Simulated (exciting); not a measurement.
# Electron–core-hole interaction in the O K spectrum of Na3BrO, part 2 of 3

Aim: the O K absorption edge of Na3BrO with the electron–hole interaction treated explicitly, and what each term of the kernel does.

exciting sodium; X-ray absorption, core-level Bethe-Salpeter equation, exchange and statically screened direct term, Tamm-Dancoff, all-electron LAPW+lo LDA.

So far. Step 3 (A richer basis for the empty states): Against the first ground state the total energy moves by -9 meV an atom and the gap by 0.00 eV.

**4. Screening, kernels and BSE for O atom 5**

The absorber has 6 Na at 2.27 Å (octahedral, site symmetry m-3m).

The input, input.xml:

```
<input>
  <title>Na3BrO</title>
  <structure speciespath="." autormt="false" epslat="1.0e-5">
    <crystal>
      <basevect>8.5663741858 0.0000000000 0.0000000000</basevect>
      <basevect>0.0000000000 8.5663741858 0.0000000000</basevect>
      <basevect>0.0000000000 0.0000000000 8.5663741858</basevect>
    </crystal>
    <species speciesfile="Br.xml" rmt="2.300">
      <atom coord="0.0000000000 0.0000000000 0.0000000000"/>
    </species>
    <species speciesfile="Na.xml" rmt="2.240">
      <atom coord="0.5000000000 0.5000000000 0.0000000000"/>
      <atom coord="0.5000000000 0.0000000000 0.5000000000"/>
      <atom coord="0.0000000000 0.5000000000 0.5000000000"/>
    </species>
    <species speciesfile="O.xml" rmt="1.915">
      <atom coord="0.5000000000 0.5000000000 0.5000000000"/>
    </species>
  </structure>
  <groundstate do="skip" xctype="LDA_PW" ngridk="3 3 3" rgkmax="7" gmaxvr="14" nempty="8" swidth="0.001" maxscl="100" epsengy="1e-5"/>
  <xs xstype="BSE" ngridk="4 4 4" ngridq="4 4 4" vkloff="0.097 0.273 0.493" rgkmax="7" nempty="36" gqmax="3" lmaxapwwf="5" lmaxemat="2" broad="0.01654" tevout="true">
    <energywindow intv="17.958 19.575" points="439"/>
    <screening screentype="full" nempty="61"/>
    <BSE xas="true" xasspecies="3" xasatom="1" xasedge="K" bsetype="singlet" nstlxas="1 32"/>
    <qpointset>
      <qpoint>0 0 0</qpoint>
    </qpointset>
    <plan>
      <doonly task="xsgeneigvec"/>
      <doonly task="writepmatxs"/>
      <doonly task="scrgeneigvec"/>
      <doonly task="scrwritepmat"/>
      <doonly task="screen"/>
      <doonly task="scrcoulint"/>
      <doonly task="exccoulint"/>
    </plan>
  </xs>
</input>
```

The input, input.xml for the last start (plan only):

```
  <plan>
    <doonly task="bse"/>
  </plan>
```

On the command line:

```bash
> OMP_NUM_THREADS=1 mpirun -n 4 exciting
> OMP_NUM_THREADS=4 exciting
```

Numbers of over 12 decimals in the logs are rounded to 6 here.

Log:

```text
| EXCITING SODIUM started for task xsgeneigvec ( 301)                          =
One-shot GS runs for BSE calculations
One-shot GS runs for k+qmt/2 grids
Info(xsgeneigvec): Generating eigenvectors for Q-point      1
Info(xsgeneigvec): Generation of eigenvectors finished
| EXCITING SODIUM started for task writepmatxs ( 320)                          =
Info(writepmatxs): Momentum matrix elements finished
| EXCITING SODIUM started for task scrgeneigvec ( 401)                         =
One-shot GS runs for BSE calculations
One-shot GS runs for k+qmt/2 grids
Info(xsgeneigvec): Generating eigenvectors for Q-point      1
Using screening GS parameters.
Info(xsgeneigvec): Generation of eigenvectors finished
| EXCITING SODIUM started for task scrwritepmat ( 420)                         =
Info(writepmatxs): Momentum matrix elements finished
Info(scrwritepmat): Momentum matrix elements for screening finished
| EXCITING SODIUM started for task screen ( 430)                               =
Info(screenlauncher): Calculating screening for unshifted q-grid.
Info(screenlauncher): Number of q points:      10
Info(screenlauncher): lowest (partially)  unoccupied state:     26
Info(screenlauncher): highest (partially) occupied state  :     25
Info(screenlauncher): number of occupied states considered:   25
Info(screenlauncher): number of unoccupied states considered:   62
Info(screenlauncher): Starting loop over q-points
Info(screenlauncher): Screening for unshifted q-grid finished
Info(screenlauncher): Screening finished
| EXCITING SODIUM started for task scrcoulint ( 440)                           =
Info(scrcoulintlauncher): Setting up screened Coulomb interaction matrix W.
Info(scrcoulintlauncher): Using momentum transfer vectors from list :   1 to  1
Info(scrcoulintlauncher): Calculating screened Coulomb interaction matrix W
Info(scrcoulintlauncher): Momentum transfer list index: iqmt=  1
Info(scrcoulintlauncher): Momentum transfer: vqmtl=   0.000   0.000   0.000
Info(scrcoulintlauncher): Calculating RR block of W
Info(scrcoulint): Inspecting occupations...
Info(setranges_modxs): Number of non-reduced k-points:       64
Info(setranges_modxs): Number of states considered:       62
Info(setranges_modxs): Number of (partially) occupied states:        2
Info(setranges_modxs): Highest (partially) occupied states:       25
Info(setranges_modxs): Number of (partially) unoccupied states:       37
Info(setranges_modxs): Lowest (partially) unoccupied states:       26
Info(scrcoulint): Selecting transitions...
Info(select_transitions): Inspecting transitions in the  band interval:
  lowest occupied state:   1
  highest occupied state:   2
  lowest unoccupied state:  26
  highest unoccupied state:  57
  Opening gap with a scissor of:      0.000/H      0.000/eV
Info(select_transitions): Number of participating transitions:    4096
Info(scrcoulint): Size of file SCCLI will be about     0.126953 GB
Info(scrcoulint): Using q-grid
Info(scrcoulint): Number of reduced q-points:     10
Info(scrcoulint): Number of non-reduced q-points:     64
Info(scrcoulint): Calculating W(G1,G2,qr) fourier coefficients
Info(scrcoulint): Calculating W matrix elements
Info(scrcoulintlauncher): Screened coulomb interaction finished for iqmt=   1
| EXCITING SODIUM started for task exccoulint ( 441)                           =
Info(exccoulintlauncher): Setting up exchange interaction matrix V.
Info(exccoulintlauncher): Using momentum transfer vectors from list :   1 to  1
Info(exccoulintlauncher):Calculating exchange interaction matrix V
Info(exccoulintlauncher): Momentum transfer list index: iqmt=  1
Info(exccoulintlauncher): Momentum transfer: vqmtl=   0.000   0.000   0.000
Info(exccoulintlauncher): Calculating RR block of V
Info(exccoulint): Inspecting occupations...
Info(setranges_modxs): Number of non-reduced k-points:       64
Info(setranges_modxs): Number of states considered:       62
Info(setranges_modxs): Number of (partially) occupied states:        2
Info(setranges_modxs): Highest (partially) occupied states:       25
Info(setranges_modxs): Number of (partially) unoccupied states:       37
Info(setranges_modxs): Lowest (partially) unoccupied states:       26
Info(exccoulint): Selecting transitions...
Info(select_transitions): Inspecting transitions in the  band interval:
  lowest occupied state:   1
  highest occupied state:   2
  lowest unoccupied state:  26
  highest unoccupied state:  57
  Opening gap with a scissor of:      0.000/H      0.000/eV
Info(select_transitions): Number of participating transitions:    4096
Info(exccoulint): Size of file EXCLI will be about     0.126953 GB
Info(exccoulint): Generating plane wave matrix elements for momentum transfer iqmt=   1
  Timing (in seconds)	   :    1042.676
Info(exccoulint): Generating V matrix elements
Info(exccoulint): Zeroing Coulomb potential at G+qmt index:  1
Info(exccoulintlauncher): Exchange interaction finished for iqmt=   1
| EXCITING SODIUM started for task bse ( 445)                                  =
Info(bselauncher): Init time:    2.535650
Info(bselauncher): Setting up and diagonalizing BSE Hamiltonian.
Info(bselauncher): Using momentum transfer vectors from list :   1 to  1
Info(bselauncher): Distributing qmt-points over   1 processes.
Info(bselauncher): BSE type: singlet
Info(bselauncher): Momentum transfer list index: iqmt=  1
Info(bselauncher): Momentum transfer: vqmtl=   0.000   0.000   0.000
Info(bse): Inspecting occupations...
Info(setranges_modxs): Number of non-reduced k-points:       64
Info(setranges_modxs): Number of states considered:       62
Info(setranges_modxs): Number of (partially) occupied states:        2
Info(setranges_modxs): Highest (partially) occupied states:       25
Info(setranges_modxs): Number of (partially) unoccupied states:       37
Info(setranges_modxs): Lowest (partially) unoccupied states:       26
Info(select_transitions): Inspecting transitions in the  band interval:
  lowest occupied state:   1
  highest occupied state:   2
  lowest unoccupied state:  26
  highest unoccupied state:  57
  Opening gap with a scissor of:      0.000/H      0.000/eV
Info(select_transitions): Number of participating transitions:    4096
Info(bse): Selecting transitions...
Info(bse):bsegap (eV):   501.100272
Info(bse): Assembling BSE matrix
  RR/RA blocks of global BSE-Hamiltonian:
  Size of the Hamiltonian:    4096
  Number of k-points:      64
  Distributing matrix to   1 processes
  Local matrix shape   4096 x  4096
Info(bse): max local RAM needed for BSE matrices ~     0.250000 GB
Info(setup_bse_block): Setting up RR part of hamiltonian
Info(setup_bse_block): Singlet spin state
Info(bse): Diagonalizing RR Hamiltonian (TDA)
Info(bse): Invoking Lapack routine ZHEEVR
      4096 eigen solutions found in the interval:
         i1=       1 i2=    4096
Info(bse): Writing excition energies and oscillator strengths to text file.
Info(makespectrum_dist): Making spectrum using formula for coupling with time reversed AR basis.
Info(makespectrum_dist): Using formalism for vanishing momentum transfer.
Info(writederived): Writing quantities derived from the macroscopic dielectric function.
Info(bselauncher): Spectrum finished for iqmt=  1
Info(bselauncher): All done for BSE type singlet
```

Wall time 70 min (4 MPI ranks of Intel Xeon at 2.50GHz (Skylake/Cascade Lake), shared host).

Wall time by task: xsgeneigvec 29 s, writepmatxs 22 s, scrgeneigvec 24 s, scrwritepmat 14 s, screen 16 min, scrcoulint 32 min, exccoulint 18 min, bse 3.5 min.

The O K spectrum of O atom 5 (energy from the Kohn–Sham onset, core level to the lowest empty state found on the meshes used, 500.65 eV; the ground-state mesh sets it, and the shifted mesh has its lowest transition 0.45 eV above it; Im ε scaled to the maximum of the singlet run; cut below the end of the band set):

```csv
E (eV),Im ε
-4.0,0.02
-3.5,0.03
-3.0,0.03
-2.5,0.04
-2.0,0.06
-1.5,0.08
-1.0,0.12
-0.5,0.23
0.0,0.49
0.5,0.86
1.0,0.98
1.5,0.85
2.0,0.80
2.5,0.95
3.0,0.89
3.5,0.73
4.0,0.57
4.5,0.41
5.0,0.29
5.5,0.22
6.0,0.21
6.5,0.28
7.0,0.46
7.5,0.48
8.0,0.41
8.5,0.38
9.0,0.32
9.5,0.23
10.0,0.21
10.5,0.21
11.0,0.21
11.5,0.26
12.0,0.37
12.5,0.58
13.0,0.64
13.5,0.52
14.0,0.44
14.5,0.36
15.0,0.32
15.5,0.31
16.0,0.31
16.5,0.29
17.0,0.27
17.5,0.27
18.0,0.34
18.5,0.38
19.0,0.33
```

Maxima (height): 0.8 eV (1.00), 2.6 eV (0.96), 7.3 eV (0.50), 12.8 eV (0.66) and 18.5 eV (0.39).

The Hamiltonian has 4096 rows. The lowest groups of eigenvalues and the brightest ones, on the scale above (the program counts from the shifted mesh's onset, 0.45 eV higher). Core spinors bring spin-forbidden partners, so dark means forbidden by spin or by symmetry, and the shifted mesh splits states that symmetry would keep together:

```csv
energy (eV),states within 10 meV,relative strength
-0.440,2,0.010
-0.145,2,0.30
0.106,2,0.44
0.337,2,0.21
0.369,1,dark
0.379,1,0.93
0.578,1,1.00
0.804,2,0.80
0.857,2,0.91
1.376,2,0.54
2.401,4,0.72
2.627,6,0.55
```

**5. Independent particles**

Changes to input.xml since step 4:

```diff
@@ -24,3 +24,3 @@
     <screening screentype="full" nempty="61"/>
-    <BSE xas="true" xasspecies="3" xasatom="1" xasedge="K" bsetype="singlet" nstlxas="1 32"/>
+    <BSE xas="true" xasspecies="3" xasatom="1" xasedge="K" bsetype="IP" nstlxas="1 32"/>
     <qpointset>
@@ -29,9 +29,3 @@
     <plan>
-      <doonly task="xsgeneigvec"/>
-      <doonly task="writepmatxs"/>
-      <doonly task="scrgeneigvec"/>
-      <doonly task="scrwritepmat"/>
-      <doonly task="screen"/>
-      <doonly task="scrcoulint"/>
-      <doonly task="exccoulint"/>
+      <doonly task="bse"/>
     </plan>
```

On the command line:

```bash
> OMP_NUM_THREADS=4 exciting
```

Log:

```text
| EXCITING SODIUM started for task bse ( 445)                                  =
Info(bselauncher): Init time:    1.868068
Info(bselauncher): Setting up and diagonalizing BSE Hamiltonian.
Info(bselauncher): Using momentum transfer vectors from list :   1 to  1
Info(bselauncher): Distributing qmt-points over   1 processes.
Info(bselauncher): BSE type: IP
Info(bselauncher): Momentum transfer list index: iqmt=  1
Info(bselauncher): Momentum transfer: vqmtl=   0.000   0.000   0.000
Info(bse): Inspecting occupations...
Info(setranges_modxs): Number of non-reduced k-points:       64
[...]
highest unoccupied state:  57
  Opening gap with a scissor of:      0.000/H      0.000/eV
Info(select_transitions): Number of participating transitions:    4096
Info(bse): Selecting transitions...
Info(bse):bsegap (eV):   501.100272
Info(bse): IP requested, nothing much to do
Info(bse): Writing excition energies and oscillator strengths to text file.
Info(makespectrum_dist): Making spectrum using formula for coupling with time reversed AR basis.
Info(makespectrum_dist): Using formalism for vanishing momentum transfer.
Info(writederived): Writing quantities derived from the macroscopic dielectric function.
Info(bselauncher): Spectrum finished for iqmt=  1
Info(bselauncher): All done for BSE type IP
```

Elapsed: 4.5 s, on 4 threads.

Maxima (height): 5.1 eV (0.77), 8.5 eV (0.48), 9.8 eV (0.49), 15.0 eV (0.61) and 16.9 eV (0.47); 1 lower ones aren't listed. Against the singlet run the r.m.s. difference is 70 %. Moving the earlier curve by +2.2 eV leaves 39 %. The highest maximum lies at 5.1 eV (0.77), against 0.8 eV (1.00).

**6. Exchange alone**

Changes to input.xml since step 5:

```diff
@@ -24,3 +24,3 @@
     <screening screentype="full" nempty="61"/>
-    <BSE xas="true" xasspecies="3" xasatom="1" xasedge="K" bsetype="IP" nstlxas="1 32"/>
+    <BSE xas="true" xasspecies="3" xasatom="1" xasedge="K" bsetype="RPA" nstlxas="1 32"/>
     <qpointset>
```

On the command line:

```bash
> OMP_NUM_THREADS=4 exciting
```

Log:

```text
| EXCITING SODIUM started for task bse ( 445)                                  =
Info(bselauncher): Init time:    2.068138
Info(bselauncher): Setting up and diagonalizing BSE Hamiltonian.
Info(bselauncher): Using momentum transfer vectors from list :   1 to  1
Info(bselauncher): Distributing qmt-points over   1 processes.
Info(bselauncher): BSE type: RPA
Info(bselauncher): Momentum transfer list index: iqmt=  1
Info(bselauncher): Momentum transfer: vqmtl=   0.000   0.000   0.000
Info(bse): Inspecting occupations...
Info(setranges_modxs): Number of non-reduced k-points:       64
[...]
Info(setup_bse_block): Setting up RR part of hamiltonian
Info(setup_bse_block): Using RPA approximation
Info(bse): Diagonalizing RR Hamiltonian (TDA)
Info(bse): Invoking Lapack routine ZHEEVR
      4096 eigen solutions found in the interval:
         i1=       1 i2=    4096
Info(bse): Writing excition energies and oscillator strengths to text file.
Info(makespectrum_dist): Making spectrum using formula for coupling with time reversed AR basis.
Info(makespectrum_dist): Using formalism for vanishing momentum transfer.
Info(writederived): Writing quantities derived from the macroscopic dielectric function.
Info(bselauncher): Spectrum finished for iqmt=  1
Info(bselauncher): All done for BSE type RPA
```

It took 3.4 min on 4 threads.

Maxima (height): 5.1 eV (0.76), 8.5 eV (0.47), 9.8 eV (0.50), 15.0 eV (0.61) and 16.9 eV (0.47); 1 lower ones aren't listed. Against the independent-particle run the r.m.s. difference is 2 %.

**7. Local-field cutoff**

Changed against the first singlet run: cutoff of the screened term (bohr⁻¹) from 3 to 4.

Changes to input.xml since step 6:

```diff
@@ -21,6 +21,6 @@
   <groundstate do="skip" xctype="LDA_PW" ngridk="3 3 3" rgkmax="7" gmaxvr="14" nempty="8" swidth="0.001" maxscl="100" epsengy="1e-5"/>
-  <xs xstype="BSE" ngridk="4 4 4" ngridq="4 4 4" vkloff="0.097 0.273 0.493" rgkmax="7" nempty="36" gqmax="3" lmaxapwwf="5" lmaxemat="2" broad="0.01654" tevout="true">
+  <xs xstype="BSE" ngridk="4 4 4" ngridq="4 4 4" vkloff="0.097 0.273 0.493" rgkmax="7" nempty="36" gqmax="4" lmaxapwwf="5" lmaxemat="2" broad="0.01654" tevout="true">
     <energywindow intv="17.958 19.575" points="439"/>
     <screening screentype="full" nempty="61"/>
-    <BSE xas="true" xasspecies="3" xasatom="1" xasedge="K" bsetype="RPA" nstlxas="1 32"/>
+    <BSE xas="true" xasspecies="3" xasatom="1" xasedge="K" bsetype="singlet" nstlxas="1 32"/>
     <qpointset>
@@ -29,3 +29,5 @@
     <plan>
-      <doonly task="bse"/>
+      <doonly task="xsgeneigvec"/>
+      <doonly task="screen"/>
+      <doonly task="scrcoulint"/>
     </plan>
```

On the command line:

```bash
> OMP_NUM_THREADS=1 mpirun -n 4 exciting
```

Log:

```text
| EXCITING SODIUM started for task xsgeneigvec ( 301)                          =
One-shot GS runs for BSE calculations
One-shot GS runs for k+qmt/2 grids
Info(xsgeneigvec): Generating eigenvectors for Q-point      1
Info(xsgeneigvec): Generation of eigenvectors finished
| EXCITING SODIUM started for task screen ( 430)                               =
Info(screenlauncher): Calculating screening for unshifted q-grid.
Info(screenlauncher): Number of q points:      10
Info(screenlauncher): lowest (partially)  unoccupied state:     26
Info(screenlauncher): highest (partially) occupied state  :     25
Info(screenlauncher): number of occupied states considered:   25
Info(screenlauncher): number of unoccupied states considered:   62
Info(screenlauncher): Starting loop over q-points
Info(screenlauncher): Screening for unshifted q-grid finished
Info(screenlauncher): Screening finished
| EXCITING SODIUM started for task scrcoulint ( 440)                           =
Info(scrcoulintlauncher): Setting up screened Coulomb interaction matrix W.
Info(scrcoulintlauncher): Using momentum transfer vectors from list :   1 to  1
Info(scrcoulintlauncher): Calculating screened Coulomb interaction matrix W
Info(scrcoulintlauncher): Momentum transfer list index: iqmt=  1
Info(scrcoulintlauncher): Momentum transfer: vqmtl=   0.000   0.000   0.000
Info(scrcoulintlauncher): Calculating RR block of W
Info(scrcoulint): Inspecting occupations...
Info(setranges_modxs): Number of non-reduced k-points:       64
Info(setranges_modxs): Number of states considered:       62
Info(setranges_modxs): Number of (partially) occupied states:        2
Info(setranges_modxs): Highest (partially) occupied states:       25
Info(setranges_modxs): Number of (partially) unoccupied states:       37
Info(setranges_modxs): Lowest (partially) unoccupied states:       26
Info(scrcoulint): Selecting transitions...
Info(select_transitions): Inspecting transitions in the  band interval:
  lowest occupied state:   1
  highest occupied state:   2
  lowest unoccupied state:  26
  highest unoccupied state:  57
  Opening gap with a scissor of:      0.000/H      0.000/eV
Info(select_transitions): Number of participating transitions:    4096
Info(scrcoulint): Size of file SCCLI will be about     0.126953 GB
Info(scrcoulint): Using q-grid
Info(scrcoulint): Number of reduced q-points:     10
Info(scrcoulint): Number of non-reduced q-points:     64
t%xs%gqmax >= gkmax:    4.000000000       3.655352480    
Warning(init2/xs): input%xs%gqmax >= gkmax:    4.000000000       3.655352480    
Warning(init2/xs): input%xs%gqmax >= gkmax:    4.000000000       3.655352480    
Warning(init2offs/xs): input%xs%gqmax >= gkmax:    4.000000000       3.655352480    
Warning(init2offs/xs): input%xs%gqmax >= gkmax:    4.000000000       3.655352480    
Warning(init2offs/xs): input%xs%gqmax >= gkmax:    4.000000000       3.655352480    
Warning(init2offs/xs): input%xs%gqmax >= gkmax:    4.000000000       3.655352480    
Warning(init2offs/xs): input%xs%gqmax >= gkmax:    4.000000000       3.655352480    
Warning(init2offs/xs): input%xs%gqmax >= gkmax:    4.000000000       3.655352480    
Warning(init2offs/xs): input%xs%gqmax >= gkmax:    4.000000000       3.655352480    
Warning(init2offs/xs): input%xs%gqmax >= gkmax:    4.000000000       3.655352480
```

The job ended after 65 min (4 MPI ranks).

The run was cut off at its time limit.

(Continued in part 3 of 3.)

[Banner, clock and machine lines of the logs are left out without a mark of their own.]

[Logs are printed without paths, hosts, clocks, repeated set-up lines and the standing remarks that a program may print on its own settings, such as how far it seeks lower states.]

[Hosts, paths, dates, database ids (printed as entryN), source tags and the programs' standing remarks are cut or masked in the printed files.]
